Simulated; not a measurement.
# Metal on semiconductor: SiC/ZrB2

Aim: where the metal's Fermi level sits in the semiconductor's gap in SiC/ZrB2, and what the stack passes. The semiconductor is SiC zinc blende(111), undoped, with its far face capped by hydrogen, and the metal is ZrB2 AlB2(0001), in direct contact. After relaxation the nearest pair at the metal is B–Si at 2.66 Å, at a slant, too long for a bond. The common net has a side of 3.097 Å, which strains the semiconductor by +0.0 % and the metal by -2.6 %, against typed lattice constants near PBE's. The first steps treat the bulk crystals alone.

Method: PBE DFT, plane waves, PAW files, in the first sound run; inputs show where later runs differ.

Most raw output is cut from this account.

## Step 1: Set-up

Symmetry: F-43m, No. 216, cubic system. The conventional cell has a = 4.380 Å, b = 4.380 Å, c = 4.380 Å, α = 90.00°, β = 90.00°, γ = 90.00°. Si has 4 C at 1.90 Å nearest. Nearest to C lie 4 Si at 1.90 Å. Farther neighbours are not listed.

## Step 2: Layer spacing of the electrode, 6 atoms, electrode SiC zinc blende(111)

The electrode is held to the junction's net and relaxed along the normal; its spacing is used for the ideal lead layers.

File input.yaml:

```yaml
crystal:
  lattice:
    - [3.097, 0.0, 0.0]
    - [-1.5485, 2.6820806755, 0.0]
    - [0.0, 0.0, 7.5866014998]
  atoms:
    - { symbol: Si, position: [0.0, 0.0, 0.0] }
    - { symbol: C, position: [0.0, 0.0, 0.25] }
    - { symbol: Si, position: [0.3333333333, 0.6666666667, 0.3333333333] }
    - { symbol: C, position: [0.3333333333, 0.6666666667, 0.5833333333] }
    - { symbol: Si, position: [0.6666666667, 0.3333333333, 0.6666666667] }
    - { symbol: C, position: [0.6666666667, 0.3333333333, 0.9166666667] }
kpoints:
  mp_grid: { grid: [12, 12, 4] }
scf:
  occupations: { method: fermi_dirac, width: 0.1 }
  max_iter: 150
hamiltonian:
  xc: pbe
relax:
  f_tol: 0.01
  max_steps: 40
  cell: { fix: [a, b, angles] }
```

Launch:

```
dft run input.yaml --threads 4 --pin off --max-ram 12288MiB --backend cpu --events-out ev --progress --plain --runs-dir out
```

The job ended after 7.1 s (4 threads of Arm Neoverse V1, shared host; peak memory 0.43 GiB; 25 s of CPU time).

Little changed from the start: no atom moved by 0.005 Å and no cell edge by 0.1 %.

This step gave:

```
free energy  : -2661.4807 eV
Fermi energy : 10.07 eV
pressure     : -0.01165 GPa
```

## Step 3: The strained electrode, 3 atoms, electrode ZrB2 AlB2(0001)

System of this step: ZrB2. Symmetry: P6/mmm, No. 191, hexagonal system. The conventional cell has a = 3.097 Å, b = 3.097 Å, c = 3.615 Å, α = 90.00°, β = 90.00°, γ = 120.00°. Nearest to Zr lie 12 B at 2.54 Å. B has 3 B at 1.79 Å and 6 Zr at 2.54 Å nearest. Farther neighbours are not listed.

input.yaml, the sections that differ from step 2:

```yaml
crystal:
  lattice:
    - [3.097, 0.0, 0.0]
    - [-1.5485, 2.6820806755, 0.0]
    - [0.0, 0.0, 3.6148600629]
  atoms:
    - { symbol: Zr, position: [0.0, 0.0, 0.0] }
    - { symbol: B, position: [0.3333333333, 0.6666666667, 0.5] }
    - { symbol: B, position: [0.6666666667, 0.3333333333, 0.5] }
kpoints:
  mp_grid: { grid: [12, 12, 9] }
# scf, hamiltonian, relax: as in step 2
```

The job ended after 3.4 s (4 threads; peak memory 0.35 GiB; 12 s of CPU time).

Step by step:

| step | energy less that of the first step (eV) | largest force component (eV/Å) | pressure (GPa) | volume (Å³) |
| --- | --- | --- | --- | --- |
| 1 | 0.0000 | 0.0000 | 7.61 | 30.03 |
| 2 | -0.0012 | 0.0000 | 10.80 | 29.65 |
| 3 | -0.0024 | 0.0000 | 9.32 | 29.82 |
| 4 | -0.0024 | 0.0000 | 9.35 | 29.82 |
| 5* | -0.0022 | 0.0000 | 9.34 | 29.82 |

Relaxation steps marked * repeat the geometry before them on a plane-wave basis chosen anew for their cell, so energy and pressure can jump there.

Forces are held to the 24 operations that the run works with; a distortion that breaks them can't arise in this run.

| conventional cell, symmetrised | before | after | change |
| --- | --- | --- | --- |
| a (Å) | 3.097 | 3.097 | -0.0 % |
| b (Å) | 3.097 | 3.097 | -0.0 % |
| c (Å) | 3.615 | 3.589 | -0.7 % |
| volume (Å³/atom) | 10.01 | 9.94 | -0.7 % |

Final coordinates:

```xyz
3
Lattice="3.0970 0.0000 0.0000 -1.5485 2.6821 0.0000 0.0000 0.0000 3.5894" Properties=species:S:1:pos:R:3 pbc="T T T"
Zr    0.0000    0.0000    0.0000
B     0.0000    1.7881    1.7947
B     1.5485    0.8940    1.7947
```

This step gave:

```yaml
free_energy: -4498.6674 eV
fermi_energy: 16.32 eV
pressure: 9.341 GPa
```

## Step 4: Relaxation

System of this step: SiC/ZrB2. The cell holds 21 atoms: 6 C, 6 Si, 6 B, 2 Zr and 1 H. Cell: a = 3.097 Å, b = 3.097 Å, c = 37.630 Å, α = 90.0°, β = 90.0°, γ = 120.0°. Vacuum lies along c.

The bonds at the contact set its dipole, and with it the barrier heights, so the interface is relaxed first in a short slab. The dipole correction removes the field between the unlike outer faces.

File input.yaml:

```yaml
crystal:
  lattice:
    - [3.097, 0.0, 0.0]
    - [-1.5485, 2.6820806755, 0.0]
    - [0.0, 0.0, 37.6296223755]
  atoms:
    - { symbol: C, position: [0.0, 0.0, 0.2125984662] }
    - { symbol: Si, position: [0.33333333, 0.66666667, 0.2293995062] }
    - { symbol: C, position: [0.33333333, 0.66666667, 0.2798026263] }
    - { symbol: Si, position: [0.66666667, 0.33333333, 0.2966036663] }
    - { symbol: C, position: [0.66666667, 0.33333333, 0.3470067864] }
    - { symbol: Si, position: [0.0, 0.0, 0.3638078264] }
    - { symbol: C, position: [0.0, 0.0, 0.4148314583] }
    - { symbol: Si, position: [0.33333333, 0.66666667, 0.4316324983] }
    - { symbol: C, position: [0.33333333, 0.66666667, 0.4820356184] }
    - { symbol: Si, position: [0.66666667, 0.33333333, 0.4988366584] }
    - { symbol: C, position: [0.66666667, 0.33333333, 0.5492397785] }
    - { symbol: Si, position: [0.0, 0.0, 0.5660408185] }
    - { symbol: B, position: [0.33333333, 0.66666667, 0.5952731076] }
    - { symbol: B, position: [0.66666667, 0.33333333, 0.5952731076] }
    - { symbol: Zr, position: [0.0, 0.0, 0.6433052142] }
    - { symbol: B, position: [0.33333333, 0.66666667, 0.6913373207] }
    - { symbol: B, position: [0.66666667, 0.33333333, 0.6913373207] }
    - { symbol: Zr, position: [0.0, 0.0, 0.7393694273] }
    - { symbol: B, position: [0.33333333, 0.66666667, 0.7874015338] }
    - { symbol: B, position: [0.66666667, 0.33333333, 0.7874015338] }
    - { symbol: H, position: [0.0, 0.0, 0.1833661771] }
kpoints:
  mp_grid: { grid: [8, 8, 1] }
scf:
  occupations: { method: fermi_dirac, width: 0.1 }
  max_iter: 150
hamiltonian:
  xc: pbe
efield:
  axis: 3
  dipole_correction: true
relax:
  f_tol: 0.04
  max_steps: 60
output:
  forces: true
```

Elapsed: 58 s, on 4 threads; peak memory 0.85 GiB; 3.7 min of CPU time.

Step by step:

| step | energy less that of the first step (eV) | largest force component (eV/Å) |
| --- | --- | --- |
| 1 | 0.0000 | 5.0212 |
| 2 | -0.9417 | 2.3414 |
| 3 | -1.5641 | 2.2616 |
| 4 | -2.1316 | 2.1087 |
| 5 | -2.6011 | 1.2123 |
| 6 | -2.8251 | 0.2784 |
| 7 | -2.8344 | 0.1324 |
| 8 | -2.8359 | 0.0591 |
| 9 | -2.8363 | 0.0049 |

The run keeps the 6 symmetry operations that it works with, so distortions that break them were not tested.

The atoms that moved most (Å):

| atom | dx | dy | dz | length |
| --- | --- | --- | --- | --- |
| B14 | 0.000 | 0.000 | 0.651 | 0.651 |
| Zr15 | 0.000 | 0.000 | 0.597 | 0.597 |
| B16 | 0.000 | 0.000 | 0.589 | 0.589 |
| Zr18 | 0.000 | 0.000 | 0.585 | 0.585 |
| B17 | 0.000 | 0.000 | 0.584 | 0.584 |
| B13 | 0.000 | 0.000 | 0.577 | 0.577 |
| B20 | 0.000 | 0.000 | 0.478 | 0.478 |
| B19 | 0.000 | 0.000 | 0.478 | 0.478 |

This step gave:

```
free energy               : -14644.4348 eV
Fermi energy              : 6.121 eV
work function, upper face : 6.027 eV
work function, lower face : 2.933 eV
dipole moment             : -0.1420 e·Å
dipole field              : -0.08223 V/Å
```

The largest force component on a free atom ends at 0.0049 eV/Å. The work functions of the outer faces are 2.93 and 6.03 eV.

## Step 5: The contact's transmission, atomic planes in the barrier 6, gap between the electrodes 9.67 Å

This step: PBE DFT, plane waves, PAW files; ballistic transmission by layer matching between semi-infinite leads.

System of this step: SiC/ZrB2. The cell holds 50 atoms: 13 C, 13 Si, 16 B, 7 Zr and 1 H. Its edges and angles: a = 3.097 Å, b = 3.097 Å, c = 87.288 Å, α = 90.0°, β = 90.0°, γ = 120.0°. Regions: left electrode, 20 atoms (10 C and 10 Si); barrier, 6 atoms (3 C and 3 Si); right electrode, 23 atoms (16 B and 7 Zr). Vacuum lies along c.

The semiconductor is one lead and the metal the other. The lead's open channels mark its band edges against the Fermi level.

File input.yaml:

```yaml
crystal:
  lattice:
    - [3.097, 0.0, 0.0]
    - [-1.5485, 2.6820806755, 0.0]
    - [0.0, 0.0, 87.2878346613]
  atoms:
    - { symbol: C, position: [0.66666667, 0.33333333, 0.1729908877] }
    - { symbol: Si, position: [0.0, 0.0, 0.1802325536] }
    - { symbol: C, position: [0.0, 0.0, 0.2019602445] }
    - { symbol: Si, position: [0.33333333, 0.66666667, 0.2092019104] }
    - { symbol: C, position: [0.33333333, 0.66666667, 0.2309296014] }
    - { symbol: Si, position: [0.66666667, 0.33333333, 0.2381712672] }
    - { symbol: C, position: [0.66666667, 0.33333333, 0.2598989582] }
    - { symbol: Si, position: [0.0, 0.0, 0.2671406241] }
[... 38 atom lines left out ...]
    - { symbol: Zr, position: [0.0, 0.0, 0.8190502865] }
    - { symbol: B, position: [0.33333333, 0.66666667, 0.8396110975] }
    - { symbol: B, position: [0.66666667, 0.33333333, 0.8396110975] }
    - { symbol: H, position: [0.66666667, 0.33333333, 0.1603889025] }
kpoints:
  mp_grid: { grid: [12, 12, 1] }
scf:
  occupations: { method: fermi_dirac, width: 0.1 }
  max_iter: 150
hamiltonian:
  xc: pbe
efield:
  axis: 3
  dipole_correction: true
output:
  transmission:
    kmesh: [18, 18]
    e_range: [-2.5, 2.5]
    de: 0.05
    leads: [[8, 10], [37, 40]]
  dos: { projected: true, e_range: [-6, 5], de: 0.05 }
  write_potential: true
  write_density: true
  volumetric_format: npy
  elf: true
```

Wall time 5.4 min (4 threads); peak memory 4.1 GiB; 21 min of CPU time.

Numbers from this step:

| Item | Value |
| --- | --- |
| free energy | -43347.8627 eV |
| Fermi energy | 7.291 eV |
| level to which the leads are filled | 0 eV from the Fermi level |
| transmission at the Fermi level (a spin, zone mean) | 0 |
| channels of the lower lead | 0 |
| channels of the upper lead | 0.2068 |
| potential step in the lower lead | 4.4 meV |
| potential step in the upper lead | 54 meV |
| work function, upper face | 6.173 eV |
| work function, lower face | 3.133 eV |
| dipole moment | -0.1396 e·Å |
| dipole field | -0.03483 V/Å |

One spin. Transmission, zone mean against energy, zero at the Fermi level:

| energy (eV) | transmission, zone mean |
| --- | --- |
| -2.50 | 0.164 |
| -2.35 | 0.155 |
| -2.30 | 0.173 |
| -2.25 | 0.165 |
| -2.10 | 0.137 |
| -1.95 | 0.156 |
| -1.80 | 0.205 |
| -1.70 | 0.178 |
| -1.55 | 0.128 |
| -1.40 | 0.109 |
| -1.30 | 0.0786 |
| -1.15 | 0.0230 |
| -1.00 | 0 |
| -0.90 | 0 |
| -0.75 | 0 |
| -0.60 | 0 |
| -0.45 | 0 |
| -0.35 | 0 |
| -0.20 | 0 |
| -0.05 | 0 |
| 0.00 | 0 |
| 0.05 | 0 |
| 0.20 | 0 |
| 0.35 | 0 |
| 0.45 | 0 |
| 0.60 | 0 |
| 0.75 | 0 |
| 0.90 | 0 |
| 1.00 | 0.00185 |
| 1.15 | 0.00659 |
| 1.30 | 0.00861 |
| 1.40 | 0.0134 |
| 1.55 | 0.0210 |
| 1.70 | 0.0322 |
| 1.80 | 0.0524 |
| 1.95 | 0.0996 |
| 2.10 | 0.162 |
| 2.25 | 0.184 |
| 2.30 | 0.190 |
| 2.35 | 0.188 |
| 2.50 | 0.168 |

One spin. The open channels, zone mean by energy, zero at the Fermi level:

| energy (eV) | lower lead | upper lead |
| --- | --- | --- |
| -2.50 | 1.41 | 0.543 |
| -2.35 | 1.43 | 0.846 |
| -2.25 | 1.28 | 1 |
| -2.10 | 1.05 | 1.04 |
| -1.95 | 0.787 | 0.833 |
| -1.80 | 0.620 | 0.796 |
| -1.70 | 0.583 | 0.769 |
| -1.55 | 0.435 | 0.731 |
| -1.40 | 0.324 | 0.824 |
| -1.30 | 0.213 | 0.676 |
| -1.15 | 0.0648 | 0.602 |
| -1.00 | 0 | 0.472 |
| -0.90 | 0 | 0.528 |
| -0.75 | 0 | 0.546 |
| -0.60 | 0 | 0.318 |
| -0.45 | 0 | 0.225 |
| -0.35 | 0 | 0.225 |
| -0.20 | 0 | 0.299 |
| -0.05 | 0 | 0.225 |
| 0.00 | 0 | 0.207 |
| 0.05 | 0 | 0.207 |
| 0.20 | 0 | 0.410 |
| 0.35 | 0.00926 | 0.522 |
| 0.45 | 0.0278 | 0.559 |
| 0.60 | 0.0648 | 0.707 |
| 0.75 | 0.0648 | 0.799 |
| 0.90 | 0.120 | 0.769 |
| 1.00 | 0.139 | 0.886 |
| 1.15 | 0.176 | 1.09 |
| 1.30 | 0.213 | 1.13 |
| 1.40 | 0.306 | 1.25 |
| 1.55 | 0.306 | 1.40 |
| 1.70 | 0.343 | 1.45 |
| 1.80 | 0.361 | 1.64 |
| 1.95 | 0.472 | 1.60 |
| 2.10 | 0.528 | 1.60 |
| 2.25 | 0.565 | 1.67 |
| 2.35 | 0.602 | 1.65 |
| 2.50 | 0.639 | 1.64 |

Projected DOS an atom over height of the atomic layer and energy from the Fermi level. Layers: H C Si C Si C Si C Si C Si C Si C Si C Si C Si C Si C Si C Si C Si B2 Zr B2 Zr B2 Zr B2 Zr B2 Zr B2 Zr B2 Zr B2; projections on atoms miss part of the total, and the computed bands can run out at the top of the range; a column is the mean of 3 neighbouring layers, the last of those left over.

Ten even steps from '0' (0.00 states/eV) to '9' (1.06 states/eV), each cell a mean:
```
22323233359694
22323222247474
22333332248474
11111121136353
11111111136363
00111111245352
00000000125352
00000000024341
00000000222121
00000000110012
00000000011015
00000000022122
11010101143233
13232323235342
25353534246567
36354545344444
35454545346664
36454545445553
25454545333432
34343434332332
33332323322222
33333333322222
```
Columns: height of the atomic layer (Å) from 14.9 to 71.5 (not evenly spaced); rows upwards: energy from the Fermi level (eV) from -6 to 5.

Electrostatic potential energy in the ca plane at fractional y = 0.333, with atoms of C and Si and B and H within 0.2 Å of it. With pseudopotentials it is smooth inside the atoms' cores, unlike the true potential.

Ten even steps from '0' (-40 eV) to '9' (12 eV), each cell a mean:
```
99999999999999999999999878899999889998644788
99999999999999999999756104899999999987200376
99999999999999999998304002899999999986000164
99999999999999999999877215899999999997200377
99999999999999999999999888899999889998755789
99999999999999999999999987789988778999888999
99999999999999999999999987689987778999899999
99999999999999999999999987789988778999888899
```
Columns run along c (16.0 Å, from fractional 0.08 to 0.26 of the cell; values clipped at the 3rd and 97th percentile), rows up along a (3.1 Å). Atoms in or near the plane, at fractional coordinates: C at (0.17, 0.67), Si at (0.24, 0.67), H at (0.16, 0.67).

Valence density in the ca plane at fractional y = 0.333, with atoms of C and Si and B and H within 0.2 Å of it. It is the smooth field of the valence electrons, not physical close to the nuclei.

Values in e/Å³, 5 rows by 16 columns, each cell a mean:
```
0.0 0.0 0.0 0.0 0.0 0.0 0.3 0.9 0.6 0.1 0.2 0.1 0.3 0.4 0.5 1.0
0.0 0.0 0.0 0.0 0.0 0.0 0.9 1.7 0.9 0.1 0.1 0.1 0.2 0.2 0.9 1.7
0.0 0.0 0.0 0.0 0.0 0.0 0.3 0.9 0.6 0.1 0.2 0.1 0.3 0.4 0.5 1.1
0.0 0.0 0.0 0.0 0.0 0.0 0.0 0.3 0.3 0.3 0.6 0.3 0.4 0.4 0.2 0.4
0.0 0.0 0.0 0.0 0.0 0.0 0.0 0.2 0.3 0.3 0.6 0.3 0.3 0.4 0.1 0.3
```
Columns run along c (16.0 Å, from fractional 0.08 to 0.27 of the cell), rows up along a (3.1 Å). Atoms in or near the plane, at fractional coordinates: C at (0.17, 0.67), Si at (0.24, 0.67), C at (0.26, 0.67), H at (0.16, 0.67).

ELF in the ca plane at fractional y = 0.333, with atoms of C and Si and B and H within 0.2 Å of it. It is the smooth field of the valence electrons, not physical close to the nuclei.

Ten even steps from '0' (0.02) to '9' (0.91), each cell a mean:
```
42124786456789842468875211247777421124777642
10013432389746741353256433466225642346523664
00002213499603630230026544574004754457400575
10013542389757741354356422466436642246634663
53125786446789842468874211146777411124777641
85335787411356643466752133225665223322566522
95345676300134434555542245214554225522455412
84235787422467643467762233225775223322577522
```
Columns run along c (16.0 Å, from fractional 0.47 to 0.65 of the cell), rows up along a (3.1 Å). Atoms in or near the plane, at fractional coordinates: Si at (0.50, 0.67), C at (0.52, 0.67), B at (0.55, 0.67), B at (0.59, 0.67), B at (0.63, 0.67).

The semiconductor's channels close between -1.10 and +0.30 eV. In the worse lead the potential repeats within 54 meV, which the program flags as too much for a lead, so the metal lead, which has this step, is on the short side.

(Continued in part 2 of 2.)

[Logs are printed without paths, hosts, clocks, repeated set-up lines and the standing remarks that a program may print on its own settings, such as how far it seeks lower states.]

[Hosts, paths, dates, database ids (printed as entryN), source tags and the programs' standing remarks are cut or masked in the printed files.]
